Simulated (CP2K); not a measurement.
# NEXAFS of dimethyl sulfide from linear-response TDDFT, part 2 of 2

Wanted: line positions and strengths at the S L₂,₃ and C K edges of dimethyl sulfide.

CP2K 2026.2; core excitations of dimethyl sulfide by linear-response TDDFT with core-valence separation.

So far. Step 2 (Geometry): The optimisation converged. Bond lengths (Å): C1–S2 1.812, S2–C3 1.811, C–H 1.097 to 1.099. Step 4 (GW2X correction, S L₂,₃ edge): The lowest line over the strength cut lies at 167.06 eV, against 163.62 eV (PBEh(45%), aug-cc-pVDZ).

### Step 5. C K edge, PBEh(45%), aug-cc-pVDZ

Level of this step: core excitations by linear-response TDDFT with core-valence separation, all-electron GAPW, PBEh(45%) (CP2K).

One atom of each bonding pattern is excited: C1 (bonded to S and 3 H), counted 2 times.

run.inp

```
&GLOBAL
  PROJECT mol
  RUN_TYPE ENERGY
  PRINT_LEVEL LOW
  PREFERRED_DIAG_LIBRARY SCALAPACK
&END GLOBAL
&FORCE_EVAL
  &DFT
    BASIS_SET_FILE_NAME EMSL_BASIS_SETS
    POTENTIAL_FILE_NAME POTENTIAL
    AUTO_BASIS RI_XAS MEDIUM
    CHARGE 0
    &MGRID
      CUTOFF 300
      REL_CUTOFF 50
      NGRIDS 5
    &END MGRID
    &QS
      METHOD GAPW
    &END QS
    &POISSON
      PERIODIC NONE
      PSOLVER WAVELET
    &END POISSON
    &SCF
      SCF_GUESS ATOMIC
      EPS_SCF 1.0E-07
      MAX_SCF 60
    &END SCF
    &XC
      &XC_FUNCTIONAL
        &HYB_GGA_XC_PBEH
          _BETA 0.45
        &END HYB_GGA_XC_PBEH
      &END XC_FUNCTIONAL
      &HF
        FRACTION 0.45
        &MEMORY
          MAX_MEMORY 3000
        &END MEMORY
      &END HF
    &END XC
    &XAS_TDP
      &DONOR_STATES
        DEFINE_EXCITED BY_INDEX
        ATOM_LIST 1
        STATE_TYPES 1s
        N_SEARCH 7
        LOCALIZE
      &END DONOR_STATES
      TAMM_DANCOFF T
      N_EXCITED 30
      GRID C 150 200
      &KERNEL
        RI_REGION 3
        &XC_FUNCTIONAL
          &HYB_GGA_XC_PBEH
            _BETA 0.45
          &END HYB_GGA_XC_PBEH
        &END XC_FUNCTIONAL
        &EXACT_EXCHANGE
          FRACTION 0.45
        &END EXACT_EXCHANGE
      &END KERNEL
    &END XAS_TDP
    &LOCALIZE
    &END LOCALIZE
  &END DFT
  &SUBSYS
    &CELL
      ABC 13 13 13
      PERIODIC NONE
    &END CELL
    &TOPOLOGY
      &CENTER_COORDINATES
      &END CENTER_COORDINATES
    &END TOPOLOGY
    &COORD
      C     1.283982    0.421747    0.218293
      S     0.029577    0.535183   -1.083746
      C    -1.282612   -0.401516   -0.258561
      H     1.550273   -0.626507    0.414095
      H     2.175593    0.956282   -0.132145
      H     0.928106    0.890510    1.146472
      H    -0.957939   -1.431027   -0.051343
      H    -2.146850   -0.430448   -0.933773
      H    -1.580129    0.085776    0.680708
    &END COORD
    &KIND C
      BASIS_SET aug-cc-pVDZ
      POTENTIAL ALL
    &END KIND
    &KIND S
      BASIS_SET aug-cc-pVDZ
      POTENTIAL ALL
    &END KIND
    &KIND H
      BASIS_SET aug-cc-pVDZ
      POTENTIAL ALL
    &END KIND
  &END SUBSYS
&END FORCE_EVAL
```

Run with:

```sh
OMP_NUM_THREADS=2 cp2k.psmp -i run.inp -o run.out
```

Numbers of over 12 decimals in the logs are rounded to 6 here.

Log:

```text
 [... SCF ...]
 Total energy:                                              -477.824883
 [...]
  # Start of calculations for donor state of type 1s for atom   1 of kind C
    The following localized MO(s) have been associated with the donor state(s)
    based on the overlap with the components of a minimal STO basis:
                                             Spin   MO index     overlap(sum)
                                                1          2          0.99249
    The next best overlap for spin 1 is 0.00000 for MO with index    1
    Mulliken population analysis retricted to the associated MO(s) yields:
                                                  Spin  MO index     charge
                                                     1         2      0.992
    Calculations done:
    First singlet XAS excitation energy (eV):                283.973802
  !===========================================================================!
  !     End of TDDFPT driven X-rays absorption spectroscopy calculations      !
  !===========================================================================!
 ENERGY| Total FORCE_EVAL ( QS ) energy [hartree]           -477.824883
```

Wall time 38 s (2 threads of Arm Neoverse V2, shared host); peak memory 1.4 GiB.

127 basis functions. The leading line of an atom is its first one with 35 % of the strongest within 2.5 eV of its lowest line over the strength cut. The first lines with a strength over 0.0015, states within 0.01 eV together:

| atom | energy (eV) | states | strength, one atom |
| --- | --- | --- | --- |
| C1 (bonded to S and 3 H), 2 alike | 283.97 | 1 | 0.0360 |
|  | 284.37 | 1 | 0.0079 |
|  | 285.07 | 1 | 0.0200 |
|  | 285.19 | 1 | 0.0222 |
|  | 285.66 | 1 | 0.0057 |
|  | 286.01 | 1 | 0.0059 |
|  | 286.66 | 1 | 0.0040 |

On this uncorrected scale the thresholds (GW2X ionisation energy less its shift, from the run below) lie at C1 286.5 eV; lines above them are discretised continuum.

Broadened with Gaussians of full width 0.5 eV, alike atoms added (oscillator strength per eV; rows of zeros left out):

| E (eV) | sum |
| --- | --- |
| 283.50 | 0.011 |
| 283.75 | 0.078 |
| 284.00 | 0.140 |
| 284.25 | 0.083 |
| 284.50 | 0.034 |
| 284.75 | 0.041 |
| 285.00 | 0.128 |
| 285.25 | 0.135 |
| 285.50 | 0.056 |
| 285.75 | 0.033 |
| 286.00 | 0.028 |
| 286.25 | 0.016 |
| 286.50 | 0.020 |
| 286.75 | 0.031 |
| 287.00 | 0.034 |
| 287.25 | 0.037 |
| 287.50 | 0.065 |
| 287.75 | 0.086 |
| 288.00 | 0.063 |
| 288.25 | 0.039 |
| 288.50 | 0.014 |
| 288.75 | 0.004 |
| 289.00 | 0.005 |
| 289.25 | 0.010 |
| 289.50 | 0.012 |
| 289.75 | 0.005 |
| 290.00 | 0.001 |
| 290.25 | 0.004 |
| 290.50 | 0.006 |
| 290.75 | 0.008 |
| 291.00 | 0.012 |
| 291.25 | 0.006 |
| 291.50 | 0.001 |
| 291.75 | 0.001 |
| 292.00 | 0.007 |
| 292.25 | 0.012 |
| 292.50 | 0.007 |
| 292.75 | 0.016 |
| 293.00 | 0.053 |
| 293.25 | 0.067 |

### Step 6. GW2X correction, C K edge

Changed: GW2X switched on. The orbitals of the earlier run with this functional and basis are copied in, so most of the SCF is skipped.

run.inp, as its differences from that of step 5:

```diff
@@ -25,3 +25,3 @@
     &SCF
-      SCF_GUESS ATOMIC
+      SCF_GUESS RESTART
       EPS_SCF 1.0E-07
@@ -64,2 +64,4 @@
       &END KERNEL
+      &GW2X
+      &END GW2X
     &END XAS_TDP
```

Log:

```text
 [... SCF ...]
 Total energy:                                              -477.824883
 [...]
  # Start of calculations for donor state of type 1s for atom   1 of kind C
    The following localized MO(s) have been associated with the donor state(s)
    based on the overlap with the components of a minimal STO basis:
                                             Spin   MO index     overlap(sum)
                                                1          2          0.99249
[...]
4                        0.000001
      Final GW2X shift for this donor MO (eV):   5.985500
    Calculations done:
    First singlet XAS excitation energy (eV):                289.959303
    Ionization potentials for XPS (GW2X):                    292.496422
  !===========================================================================!
  !     End of TDDFPT driven X-rays absorption spectroscopy calculations      !
  !===========================================================================!
 ENERGY| Total FORCE_EVAL ( QS ) energy [hartree]           -476.756884
```

Run time: 13 s. Hardware: 2 threads; peak memory 1.4 GiB; 20 s of CPU time.

The closing ENERGY line (-476.757 Ha) differs from the SCF total energy (-477.825 Ha); it is printed after the GW2X step and isn't used here.

Against PBEh(45%) in aug-cc-pVDZ, the leading line moves by +5.99 eV, to 289.96 eV.

| atom | GW2X shift (eV) | core ionisation energy (eV) | leading line (eV) | term value (eV) |
| --- | --- | --- | --- | --- |
| C1 | 5.99 | 292.50 | 289.96 | 2.54 |

### Step 7. Another functional, C K edge

Changed: functional from PBEh(45%) to PBE0.

run.inp, as its differences from that of step 5:

```diff
@@ -32,3 +32,2 @@
         &HYB_GGA_XC_PBEH
-          _BETA 0.45
         &END HYB_GGA_XC_PBEH
@@ -36,3 +35,3 @@
       &HF
-        FRACTION 0.45
+        FRACTION 0.25
         &MEMORY
@@ -57,3 +56,2 @@
           &HYB_GGA_XC_PBEH
-            _BETA 0.45
           &END HYB_GGA_XC_PBEH
@@ -61,3 +59,3 @@
         &EXACT_EXCHANGE
-          FRACTION 0.45
+          FRACTION 0.25
         &END EXACT_EXCHANGE
```

Log:

```text
 [... SCF ...]
 Total energy:                                              -477.780855
 [...]
  # Start of calculations for donor state of type 1s for atom   1 of kind C
    The following localized MO(s) have been associated with the donor state(s)
    based on the overlap with the components of a minimal STO basis:
                                             Spin   MO index     overlap(sum)
                                                1          2          0.99122
    The next best overlap for spin 1 is 0.00000 for MO with index    1
    Mulliken population analysis retricted to the associated MO(s) yields:
                                                  Spin  MO index     charge
                                                     1         2      0.991
    Calculations done:
    First singlet XAS excitation energy (eV):                277.860764
  !===========================================================================!
  !     End of TDDFPT driven X-rays absorption spectroscopy calculations      !
  !===========================================================================!
 ENERGY| Total FORCE_EVAL ( QS ) energy [hartree]           -477.780855
```

Wall time 37 s (2 threads); peak memory 1.4 GiB.

Against PBEh(45%) in aug-cc-pVDZ, the leading line moves by -5.96 eV, to 278.01 eV; the strength of C1's goes from 0.0360 to 0.0162. The next line of C1 over the strength cut lies 0.54 eV higher, against 0.40.

### Step 8. Another basis, S L₂,₃ edge

Changed: basis from aug-cc-pVDZ to 6-31G*.

run.inp

```
&GLOBAL
  PROJECT mol
  RUN_TYPE ENERGY
  PRINT_LEVEL LOW
  PREFERRED_DIAG_LIBRARY SCALAPACK
&END GLOBAL
&FORCE_EVAL
  &DFT
    BASIS_SET_FILE_NAME EMSL_BASIS_SETS
    POTENTIAL_FILE_NAME POTENTIAL
    AUTO_BASIS RI_XAS MEDIUM
    CHARGE 0
    &MGRID
      CUTOFF 300
      REL_CUTOFF 50
      NGRIDS 5
    &END MGRID
    &QS
      METHOD GAPW
    &END QS
    &POISSON
      PERIODIC NONE
      PSOLVER WAVELET
    &END POISSON
    &SCF
      SCF_GUESS ATOMIC
      EPS_SCF 1.0E-07
      MAX_SCF 60
    &END SCF
    &RELATIVISTIC
      METHOD ZORA
      ZORA_TYPE MP
      TRANSFORMATION ATOM
    &END RELATIVISTIC
    &XC
      &XC_FUNCTIONAL
        &HYB_GGA_XC_PBEH
          _BETA 0.45
        &END HYB_GGA_XC_PBEH
      &END XC_FUNCTIONAL
      &HF
        FRACTION 0.45
        &MEMORY
          MAX_MEMORY 3000
        &END MEMORY
      &END HF
    &END XC
    &XAS_TDP
      &DONOR_STATES
        DEFINE_EXCITED BY_INDEX
        ATOM_LIST 2
        STATE_TYPES 2p
        N_SEARCH 7
        LOCALIZE
      &END DONOR_STATES
      TAMM_DANCOFF T
      N_EXCITED 16
      EXCITATIONS RCS_SINGLET
      EXCITATIONS RCS_TRIPLET
      SOC
      GRID S 150 200
      &KERNEL
        RI_REGION 3
        &XC_FUNCTIONAL
          &HYB_GGA_XC_PBEH
            _BETA 0.45
          &END HYB_GGA_XC_PBEH
        &END XC_FUNCTIONAL
        &EXACT_EXCHANGE
          FRACTION 0.45
        &END EXACT_EXCHANGE
      &END KERNEL
    &END XAS_TDP
    &LOCALIZE
    &END LOCALIZE
  &END DFT
  &SUBSYS
    &CELL
      ABC 13 13 13
      PERIODIC NONE
    &END CELL
    &TOPOLOGY
      &CENTER_COORDINATES
      &END CENTER_COORDINATES
    &END TOPOLOGY
    &COORD
      C     1.283982    0.421747    0.218293
      S     0.029577    0.535183   -1.083746
      C    -1.282612   -0.401516   -0.258561
      H     1.550273   -0.626507    0.414095
      H     2.175593    0.956282   -0.132145
      H     0.928106    0.890510    1.146472
      H    -0.957939   -1.431027   -0.051343
      H    -2.146850   -0.430448   -0.933773
      H    -1.580129    0.085776    0.680708
    &END COORD
    &KIND C
      BASIS_SET 6-31G*
      POTENTIAL ALL
    &END KIND
    &KIND S
      BASIS_SET 6-31G*
      POTENTIAL ALL
    &END KIND
    &KIND H
      BASIS_SET 6-31G*
      POTENTIAL ALL
    &END KIND
  &END SUBSYS
&END FORCE_EVAL
```

Log:

```text
 [... SCF ...]
 Total energy:                                              -479.371413
 [...]
  # Start of calculations for donor state of type 2p for atom   2 of kind S
    The following localized MO(s) have been associated with the donor state(s)
    based on the overlap with the components of a minimal STO basis:
                                             Spin   MO index     overlap(sum)
                                                1          5          1.59385
[...]
1         7      1.000
    Calculations done:
    First singlet XAS excitation energy (eV):                163.597485
    First triplet XAS excitation energy (eV):                163.414724
    First SOC XAS excitation energy (eV):                    163.049756
  !===========================================================================!
  !     End of TDDFPT driven X-rays absorption spectroscopy calculations      !
  !===========================================================================!
 ENERGY| Total FORCE_EVAL ( QS ) energy [hartree]           -479.371413
```

Elapsed: 27 s, on 2 threads; peak memory 1.1 GiB.

The lowest line over the strength cut lies at 163.24 eV, against 163.62 eV (PBEh(45%), aug-cc-pVDZ).

| atom | energy (eV) | states | strength, one atom |
| --- | --- | --- | --- |
| S2 (bonded to 2 C) | 163.24 | 1 | 0.0023 |
|  | 163.52 | 1 | 0.0021 |
|  | 164.32 | 1 | 0.0019 |
|  | 164.50 | 1 | 0.0020 |

### Step 9. GW2X on another functional, C K edge

Changed: functional from PBEh(45%) to PBE0 and GW2X switched on. The orbitals of the earlier run with this functional and basis are copied in, so most of the SCF is skipped.

run.inp, as its differences from that of step 5:

```diff
@@ -25,3 +25,3 @@
     &SCF
-      SCF_GUESS ATOMIC
+      SCF_GUESS RESTART
       EPS_SCF 1.0E-07
@@ -32,3 +32,2 @@
         &HYB_GGA_XC_PBEH
-          _BETA 0.45
         &END HYB_GGA_XC_PBEH
@@ -36,3 +35,3 @@
       &HF
-        FRACTION 0.45
+        FRACTION 0.25
         &MEMORY
@@ -57,3 +56,2 @@
           &HYB_GGA_XC_PBEH
-            _BETA 0.45
           &END HYB_GGA_XC_PBEH
@@ -61,5 +59,7 @@
         &EXACT_EXCHANGE
-          FRACTION 0.45
+          FRACTION 0.25
         &END EXACT_EXCHANGE
       &END KERNEL
+      &GW2X
+      &END GW2X
     &END XAS_TDP
```

Log:

```text
 [... SCF ...]
 Total energy:                                              -477.780855
 [...]
  # Start of calculations for donor state of type 1s for atom   1 of kind C
    The following localized MO(s) have been associated with the donor state(s)
    based on the overlap with the components of a minimal STO basis:
                                             Spin   MO index     overlap(sum)
                                                1          2          0.99122
[...]
4                        0.000001
      Final GW2X shift for this donor MO (eV):  13.159301
    Calculations done:
    First singlet XAS excitation energy (eV):                291.020065
    Ionization potentials for XPS (GW2X):                    292.294338
  !===========================================================================!
  !     End of TDDFPT driven X-rays absorption spectroscopy calculations      !
  !===========================================================================!
 ENERGY| Total FORCE_EVAL ( QS ) energy [hartree]           -476.750713
```

Wall time 13 s (2 threads); peak memory 1.4 GiB.

The closing ENERGY line (-476.751 Ha) differs from the SCF total energy (-477.781 Ha); it is printed after the GW2X step and isn't used here.

Against PBEh(45%) in aug-cc-pVDZ, the leading line moves by +7.20 eV, to 291.17 eV. The next line of C1 over the strength cut lies 0.54 eV higher, against 0.40.

| atom | GW2X shift (eV) | core ionisation energy (eV) | leading line (eV) | term value (eV) |
| --- | --- | --- | --- | --- |
| C1 | 13.16 | 292.29 | 291.17 | 1.12 |

### Step 10. The S L₂,₃ edge level by level

| level | exact exchange (%) | S2 (eV) |
| --- | --- | --- |
| PBEh(45%) | 45 | 163.8 |
| PBEh(45%) + GW2X | 45 | 167.2 |

First maxima of the broadened partial spectra.

### Step 11. The C K edge level by level

| level | exact exchange (%) | C1 (eV) |
| --- | --- | --- |
| PBE0 | 25 | 278.01 |
| PBEh(45%) | 45 | 283.97 |
| PBE0 + GW2X | 25 | 291.17 |
| PBEh(45%) + GW2X | 45 | 289.96 |

Leading lines.

### Step 12. Outcome

| Quantity | Value |
| --- | --- |
| C 1s ionisation energy, PBEh(45%) + GW2X | C1 292.50 eV |
| S L₂,₃ edge, leading lines, PBEh(45%) + GW2X | S2 168.13 eV |
| C K edge, leading lines, PBEh(45%) + GW2X | C1 289.96 eV |

At the C K edge the leading line of C1 moves from 278.0 eV (PBE0) to 284.0 eV (PBEh(45%)); with GW2X it lies at 291.2 eV (PBE0) and 290.0 eV (PBEh(45%)). Lines are vertical, at one geometry, with no vibrational structure. GW2X ionisation energies and lines can be off by 1 to 2 eV either way, and a good line position may hide errors that cancel. Rydberg lines, and the discretised continuum above threshold, depend on the basis and the box.

[Banner, clock and machine lines of the logs are left out without a mark of their own.]

[Logs are printed without paths, hosts, clocks, repeated set-up lines and the standing remarks that a program may print on its own settings, such as how far it seeks lower states.]

[Hosts, paths, dates, database ids (printed as entryN), source tags and the programs' standing remarks are cut or masked in the printed files.]
